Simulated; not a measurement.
## A breaking trace: C4, between Ag (111) faces with pyramids

Wanted: the geometry, energy and conductance at each step of a pull.

Main program and level: unnamed code; DFT PBE, plane waves, PAW; relaxation of a junction, electrodes held but for their tips, in the first sound run; inputs show where later runs differ.

## (1) Starting point

The cell holds 66 atoms: 62 Ag and 4 C. Its edges and angles: a = 8.803 Å, b = 8.803 Å, c = 29.258 Å, α = 90.0°, β = 90.0°, γ = 60.0°. Electrodes: Ag (111) 3x3 face with a four-atom pyramid; the apex atoms were set 8.029 Å apart. Regions: lower lead, 31 atoms (31 Ag); bridge, 4 atoms (4 C); upper lead, 31 atoms (31 Ag). The structure is stacked along c, and the current runs across the ab planes.

## (2) Relaxing the junction, displacement 0 Å

The bridge and the electrodes' tips relax, while 54 atoms stay at the lead's spacing, so that the ends still repeat as a lead.

The input, input.yaml:

```yaml
crystal:
  lattice:
    - [8.8034794258, 0.0, 0.0]
    - [4.4017397129, 7.6240368244, 0.0]
    - [0.0, 0.0, 29.2575920478]
  atoms:
    - { symbol: Ag, position: [0.722222222, 0.722222222, 0.0] }
    - { symbol: Ag, position: [0.722222222, 0.055555556, 0.0] }
    - { symbol: Ag, position: [0.722222222, 0.388888889, 0.0] }
    - { symbol: Ag, position: [0.055555556, 0.722222222, 0.0] }
    - { symbol: Ag, position: [0.055555556, 0.055555556, 0.0] }
    - { symbol: Ag, position: [0.055555556, 0.388888889, 0.0] }
    - { symbol: Ag, position: [0.388888889, 0.722222222, 0.0] }
    - { symbol: Ag, position: [0.388888889, 0.055555556, 0.0] }
    - { symbol: Ag, position: [0.388888889, 0.388888889, 0.0] }
    - { symbol: Ag, position: [0.833333333, 0.833333333, 0.081893398] }
    - { symbol: Ag, position: [0.833333333, 0.166666667, 0.081893398] }
    - { symbol: Ag, position: [0.833333333, 0.5, 0.081893398] }
    - { symbol: Ag, position: [0.166666667, 0.833333333, 0.081893398] }
    - { symbol: Ag, position: [0.166666667, 0.166666667, 0.081893398] }
    - { symbol: Ag, position: [0.166666667, 0.5, 0.081893398] }
    - { symbol: Ag, position: [0.5, 0.833333333, 0.081893398] }
    - { symbol: Ag, position: [0.5, 0.166666667, 0.081893398] }
    - { symbol: Ag, position: [0.5, 0.5, 0.081893398] }
    - { symbol: Ag, position: [0.944444444, 0.944444444, 0.163786795] }
    - { symbol: Ag, position: [0.944444444, 0.277777778, 0.163786795] }
    - { symbol: Ag, position: [0.944444444, 0.611111111, 0.163786795] }
    - { symbol: Ag, position: [0.277777778, 0.944444444, 0.163786795] }
    - { symbol: Ag, position: [0.277777778, 0.277777778, 0.163786795] }
    - { symbol: Ag, position: [0.277777778, 0.611111111, 0.163786795] }
    - { symbol: Ag, position: [0.611111111, 0.944444444, 0.163786795] }
    - { symbol: Ag, position: [0.611111111, 0.277777778, 0.163786795] }
    - { symbol: Ag, position: [0.611111111, 0.611111111, 0.163786795] }
    - { symbol: Ag, position: [0.388888889, 0.388888889, 0.245680193] }
    - { symbol: Ag, position: [0.722222222, 0.388888889, 0.245680193] }
    - { symbol: Ag, position: [0.388888889, 0.722222222, 0.245680193] }
    - { symbol: Ag, position: [0.5, 0.5, 0.321841052] }
    - { symbol: C, position: [0.5, 0.5, 0.393600205] }
    - { symbol: C, position: [0.5, 0.5, 0.436324158] }
    - { symbol: C, position: [0.5, 0.5, 0.481782444] }
    - { symbol: C, position: [0.5, 0.5, 0.524506398] }
    - { symbol: Ag, position: [0.5, 0.5, 0.59626555] }
    - { symbol: Ag, position: [0.611111111, 0.611111111, 0.67242641] }
    - { symbol: Ag, position: [0.277777778, 0.611111111, 0.67242641] }
    - { symbol: Ag, position: [0.611111111, 0.277777778, 0.67242641] }
    - { symbol: Ag, position: [0.388888889, 0.388888889, 0.754319807] }
    - { symbol: Ag, position: [0.388888889, 0.722222222, 0.754319807] }
    - { symbol: Ag, position: [0.388888889, 0.055555556, 0.754319807] }
    - { symbol: Ag, position: [0.722222222, 0.388888889, 0.754319807] }
    - { symbol: Ag, position: [0.722222222, 0.722222222, 0.754319807] }
    - { symbol: Ag, position: [0.722222222, 0.055555556, 0.754319807] }
    - { symbol: Ag, position: [0.055555556, 0.388888889, 0.754319807] }
    - { symbol: Ag, position: [0.055555556, 0.722222222, 0.754319807] }
    - { symbol: Ag, position: [0.055555556, 0.055555556, 0.754319807] }
    - { symbol: Ag, position: [0.5, 0.5, 0.836213205] }
    - { symbol: Ag, position: [0.5, 0.833333333, 0.836213205] }
    - { symbol: Ag, position: [0.5, 0.166666667, 0.836213205] }
    - { symbol: Ag, position: [0.833333333, 0.5, 0.836213205] }
    - { symbol: Ag, position: [0.833333333, 0.833333333, 0.836213205] }
    - { symbol: Ag, position: [0.833333333, 0.166666667, 0.836213205] }
    - { symbol: Ag, position: [0.166666667, 0.5, 0.836213205] }
    - { symbol: Ag, position: [0.166666667, 0.833333333, 0.836213205] }
    - { symbol: Ag, position: [0.166666667, 0.166666667, 0.836213205] }
    - { symbol: Ag, position: [0.611111111, 0.611111111, 0.918106602] }
    - { symbol: Ag, position: [0.611111111, 0.944444444, 0.918106602] }
    - { symbol: Ag, position: [0.611111111, 0.277777778, 0.918106602] }
    - { symbol: Ag, position: [0.944444444, 0.611111111, 0.918106602] }
    - { symbol: Ag, position: [0.944444444, 0.944444444, 0.918106602] }
    - { symbol: Ag, position: [0.944444444, 0.277777778, 0.918106602] }
    - { symbol: Ag, position: [0.277777778, 0.611111111, 0.918106602] }
    - { symbol: Ag, position: [0.277777778, 0.944444444, 0.918106602] }
    - { symbol: Ag, position: [0.277777778, 0.277777778, 0.918106602] }
kpoints:
  mp_grid: { grid: [2, 2, 1] }
scf:
  occupations: { method: fermi_dirac, width: 0.1 }
hamiltonian:
  xc: pbe
relax:
  constraints:
    - { sites: [0, 1, 2, 3, 4, 5, 6, 7, 8, 9, 10, 11, 12, 13, 14, 15, 16, 17, 18, 19, 20, 21, 22, 23, 24, 25, 26, 39, 40, 41, 42, 43, 44, 45, 46, 47, 48, 49, 50, 51, 52, 53, 54, 55, 56, 57, 58, 59, 60, 61, 62, 63, 64, 65] }
  f_tol: 0.05
  max_steps: 45
```

Started as:

```
> dft run input.yaml --threads 16 --pin off --max-ram 61440MiB --backend cuda --events-out ev --progress --plain --runs-dir out --max-vram 78GiB
```

Numbers of over 12 decimals in the logs are rounded to 6 here.

The log of the run:

```text
Engine: dft, aarch64-unknown-linux-gnu
Pseudopotentials: kind: paw
Pseudopotential: Ag, paw, valence charge 19, recommended cutoff 420 eV (normal), Ag.paw
Pseudopotential: C, paw, valence charge 4, recommended cutoff 420 eV (normal), C.paw
Functional definition: PBE
  parameter kappa = 0.804
  parameter beta = 0.066725
  exchange = pbe_x(kappa = kappa, mu = beta*pi^2/3)
  correlation = pbe_c(beta = beta)
[...]
Crystal: 66 atoms, lattice volume = 1963.713 Å³
Basis set: ecut = 420 eV, 38335 PW (Γ), exchange–correlation on 120×120×400 points (8 copies of the dense FFT grid, shifted against one another)
Bands: 717, of which v1, the nominal top of the filled ones, is band 597 counted from 1 (596 counted from 0)
Symmetry: 12 space group operations
Space group: P-3m1 (ITA 164), of the structure as read, at distance tolerance 1.3e-4 Å
k-points: 2 of 4
Non-local potential: Ag, projectors of the file, l = 0: 3, l = 1: 2, l = 2: 2, l = 3: 1
Non-local potential: C, projectors of the file, l = 0: 2, l = 1: 2, l = 2: 1
PAW form: soft (Blöchl's): semilocal exchange-correlation on the pseudo side does not see the compensation charge
PAW one-centre angular grid: Ag, 590 points (default); XC on 64 Gauss nodes
PAW one-centre angular grid: C, 110 points (default); XC on 64 Gauss nodes
Initial density: superposition of atomic densities (neutral atoms: chi_scale 0, normalization atom), corrected by the library's trained network
Initial wavefunctions: pseudopotential atomic-orbital guess
[...]
Functional: x = pbe(κ = 0.804, μ = 0.219515), c = pbe(β = 0.066725)
SCF iter   1: F=—  HF=-471601.578853 eV  |F-HF|=—  |Δ(HF+E_count)|=         —  Δρ=4.62e-3  dr2=3.28e0  ethr=1.77e-3  ⟨swp⟩=5.0  Hψ=4964  notcnv=0  defer=179
preconditioner: auto → LDOS  [metal: Δε(μ)=0.035 eV  Ē_g=9.270 eV  σ=0.100 eV  W_gap=0.09  n_scr=538 (ndim 8)  ℏωp=22.1 eV  f_vac=0.383  D(μ)=24.16/eV (n_scr^D=108)  β→1.0]
SCF iter   2: F=—  HF=-471608.218317 eV  |F-HF|=—  |Δ(HF+E_count)|=    6.64e0  Δρ=2.39e-2  dr2=1.28e2  ethr=2.75e-4  ⟨swp⟩=3.0  Hψ=2468  notcnv=0  defer=179  recentre
[...]
SCF iter  10: F=-471600.920258 eV  HF=-471600.920309 eV  |F-HF|=5.09e-5  |Δ(HF+E_count)|=   1.76e-6  Δρ=1.41e-5  dr2=5.27e-5  ethr=1.06e-9  ⟨swp⟩=3.0  Hψ=3337  notcnv=0
SCF 1 converged in 10 iterations: F = -471600.920258 eV  dr2 = 5.27e-5
  greatest PAW one-centre occupation: 1.000 electrons in one spin orbital (limit 2), on the Ag atom at site 35 (counted from 0), in its partial waves of l = 0
relax step   1: F+E_penalty+E_count = -471600.92025805 eV  Δ(F+E_penalty+E_count) = +0.000e0 eV  max|allowed force component| = 1.098e0 eV/Å  Δτ_max = 0.0000 Å  (10 SCF iters, dr2 threshold 6.25e-5 eV, accepted)
[...]
iter 1 solved again at ethr=1.09e-5 eV; its pass at ethr=3.10e-3 eV (dr2=1.30e-1 eV) is discarded
SCF iter   1: F=—  HF=-471601.093835 eV  |F-HF|=—  |Δ(HF+E_count)|=         —  Δρ=2.04e-3  dr2=1.00e-1  ethr=1.09e-5  ⟨swp⟩=2.0  Hψ=4931  notcnv=0  defer=179
preconditioner: auto → LDOS  [metal: Δε(μ)=0.056 eV  Ē_g=9.387 eV  σ=0.100 eV  W_gap=0.14  n_scr=538 (ndim 8)  ℏωp=22.1 eV  f_vac=0.386  D(μ)=25.74/eV (n_scr^D=122)  β→1.0]
SCF iter   2: F=—  HF=-471601.111995 eV  |F-HF|=—  |Δ(HF+E_count)|=   1.82e-2  Δρ=2.34e-3  dr2=1.02e-1  ethr=8.38e-6  ⟨swp⟩=3.0  Hψ=3039  notcnv=0  defer=179
[...]
SCF iter   5: F=-471601.091728 eV  HF=-471601.091732 eV  |F-HF|=3.75e-6  |Δ(HF+E_count)|=   4.83e-5  Δρ=3.82e-5  dr2=2.71e-5  ethr=6.31e-9  ⟨swp⟩=3.0  Hψ=5167  notcnv=0
SCF 2 converged in 5 iterations: F = -471601.091728 eV  dr2 = 2.71e-5
relax step   2: F+E_penalty+E_count = -471601.09172809 eV  Δ(F+E_penalty+E_count) = -1.715e-1 eV  max|allowed force component| = 4.539e-1 eV/Å  Δτ_max = 0.1320 Å  (5 SCF iters, dr2 threshold 7.53e-5 eV, accepted)
[...]
SCF iter   1: F=—  HF=-471601.091101 eV  |F-HF|=—  |Δ(HF+E_count)|=         —  Δρ=5.99e-4  dr2=1.02e-2  ethr=4.75e-6  ⟨swp⟩=5.5  Hψ=3261  notcnv=0  defer=179
[...]
SCF iter   5: F=-471601.108804 eV  HF=-471601.108805 eV  |F-HF|=3.71e-7  |Δ(HF+E_count)|=   4.98e-6  Δρ=1.31e-5  dr2=3.28e-6  ethr=1.08e-9  ⟨swp⟩=4.5  Hψ=4432  notcnv=0
SCF 3 converged in 5 iterations: F = -471601.108804 eV  dr2 = 3.28e-6
relax step   3: F+E_penalty+E_count = -471601.10880442 eV  Δ(F+E_penalty+E_count) = -1.708e-2 eV  max|allowed force component| = 1.705e-1 eV/Å  Δτ_max = 0.0305 Å  (5 SCF iters, dr2 threshold 1.29e-5 eV, accepted)
[...]
relax step   4: F+E_penalty+E_count = -471601.10924279 eV  Δ(F+E_penalty+E_count) = -4.384e-4 eV  max|allowed force component| = 2.327e-2 eV/Å  Δτ_max = 0.0029 Å  (5 SCF iters, dr2 threshold 4.10e-6 eV, accepted)
[...]
SCF 5 converged in 2 iterations: F = -471601.109243 eV  dr2 = 8.56e-8
relax step   5: F+E_penalty+E_count = -471601.10924290 eV  Δ(F+E_penalty+E_count) = -1.068e-7 eV  max|allowed force component| = 2.127e-2 eV/Å  Δτ_max = 0.0000 Å  (2 SCF iters, accepted)
SCF converged after 2 iterations
[...]
- { symbol: Ag, position: [0.388888889, 0.388889, 1.9696967604933911e-10] }
    - { symbol: Ag, position: [0.833333, 0.833333, 0.081893] }
    - { symbol: Ag, position: [0.833333, 0.166666667, 0.081893] }
    - { symbol: Ag, position: [0.833333, 0.500000, 0.081893] }
    - { symbol: Ag, position: [0.166667, 0.833333, 0.081893] }
    - { symbol: Ag, position: [0.166667, 0.166667, 0.081893] }
    - { symbol: Ag, position: [0.166667, 0.500000, 0.081893] }
    - { symbol: Ag, position: [0.500000, 0.833333, 0.081893] }
    - { symbol: Ag, position: [0.500000, 0.166666667, 0.081893] }
    - { symbol: Ag, position: [0.500000, 0.500000, 0.081893] }
    - { symbol: Ag, position: [0.944444, 0.944444, 0.163787] }
    - { symbol: Ag, position: [0.944444, 0.277778, 0.163787] }
    - { symbol: Ag, position: [0.944444, 0.611111, 0.163787] }
    - { symbol: Ag, position: [0.277778, 0.944444, 0.163787] }
    - { symbol: Ag, position: [0.277777778, 0.277778, 0.163787] }
    - { symbol: Ag, position: [0.277777778, 0.611111, 0.163787] }
    - { symbol: Ag, position: [0.611111, 0.944444, 0.163787] }
    - { symbol: Ag, position: [0.611111111, 0.277778, 0.163787] }
    - { symbol: Ag, position: [0.611111, 0.611111, 0.163787] }
    - { symbol: Ag, position: [0.392234, 0.392234, 0.242592] }
    - { symbol: Ag, position: [0.715532, 0.392234, 0.242592] }
    - { symbol: Ag, position: [0.392234, 0.715532, 0.242592] }
    - { symbol: Ag, position: [0.500000, 0.500000, 0.322901] }
    - { symbol: C, position: [0.500000, 0.500000, 0.393142] }
    - { symbol: C, position: [0.500000, 0.500000, 0.435892] }
    - { symbol: C, position: [0.500000, 0.500000, 0.482214] }
    - { symbol: C, position: [0.500000, 0.500000, 0.524964] }
    - { symbol: Ag, position: [0.500000, 0.500000, 0.595206] }
    - { symbol: Ag, position: [0.607766, 0.607766, 0.675514] }
    - { symbol: Ag, position: [0.284468, 0.607766, 0.675514] }
    - { symbol: Ag, position: [0.607766, 0.284468, 0.675514] }
    - { symbol: Ag, position: [0.388888889, 0.388889, 0.754320] }
    - { symbol: Ag, position: [0.388889, 0.722222, 0.754320] }
    - { symbol: Ag, position: [0.388889, 0.055556, 0.754320] }
    - { symbol: Ag, position: [0.722222, 0.388889, 0.754320] }
    - { symbol: Ag, position: [0.722222, 0.722222, 0.754320] }
    - { symbol: Ag, position: [0.722222222, 0.055556, 0.754320] }
    - { symbol: Ag, position: [0.055556, 0.388889, 0.754320] }
    - { symbol: Ag, position: [0.055556, 0.722222, 0.754320] }
    - { symbol: Ag, position: [0.055556, 0.055556, 0.754320] }
    - { symbol: Ag, position: [0.500000, 0.500000, 0.836213] }
    - { symbol: Ag, position: [0.500000, 0.833333, 0.836213] }
    - { symbol: Ag, position: [0.500000, 0.166666667, 0.836213] }
    - { symbol: Ag, position: [0.833333, 0.500000, 0.836213] }
    - { symbol: Ag, position: [0.833333, 0.833333, 0.836213] }
    - { symbol: Ag, position: [0.833333, 0.166666667, 0.836213] }
    - { symbol: Ag, position: [0.166667, 0.500000, 0.836213] }
    - { symbol: Ag, position: [0.166667, 0.833333, 0.836213] }
    - { symbol: Ag, position: [0.166667, 0.166667, 0.836213] }
    - { symbol: Ag, position: [0.611111, 0.611111, 0.918107] }
    - { symbol: Ag, position: [0.611111, 0.944444, 0.918107] }
    - { symbol: Ag, position: [0.611111111, 0.277778, 0.918107] }
    - { symbol: Ag, position: [0.944444, 0.611111, 0.918107] }
    - { symbol: Ag, position: [0.944444, 0.944444, 0.918107] }
    - { symbol: Ag, position: [0.944444, 0.277778, 0.918107] }
    - { symbol: Ag, position: [0.277777778, 0.611111, 0.918107] }
    - { symbol: Ag, position: [0.277778, 0.944444, 0.918107] }
    - { symbol: Ag, position: [0.277777778, 0.277778, 0.918107] }
```

Elapsed: 5 s, on 1 × NVIDIA GB200 with 16 threads of Arm Neoverse V2, shared host; peak memory 1.6 GiB.

Relaxation path:

```
step  energy less that of the first step (eV)  largest force component (eV/Å)
   1                                   0.0000                          1.0976
   2                                  -0.1715                          0.4539
   3                                  -0.1885                          0.1704
   4                                  -0.1890                          0.0233
   5                                  -0.1890                          0.0213
```

The run keeps the 12 symmetry operations that it works with, so distortions that break them were not tested.

The atoms that moved most (Å):

```
atom      dx      dy      dz  length
Ag29  -0.044   0.026  -0.090   0.104
Ag28   0.044   0.026  -0.090   0.104
Ag30   0.000  -0.051  -0.090   0.104
Ag37  -0.044  -0.026   0.090   0.104
Ag39   0.000   0.051   0.090   0.104
Ag38   0.044  -0.026   0.090   0.104
Ag31   0.000   0.000   0.031   0.031
Ag36   0.000   0.000  -0.031   0.031
```

This step gave:

```yaml
energy_at_zero_smearing: -471600.6808 eV
```

The largest force component on a free atom ends at 0.021 eV/Å, under the limit of 0.05. The apex atoms end 7.97 Å apart, and their nearest bridge atoms lie at 2.06 Å (Ag–C) and 2.06 Å (Ag–C).

(Continued in part 2 of 5.)

[Logs are printed without paths, hosts, clocks, repeated set-up lines and the standing remarks that a program may print on its own settings, such as how far it seeks lower states.]

[Hosts, paths, dates, database ids (printed as entryN), source tags and the programs' standing remarks are cut or masked in the printed files.]
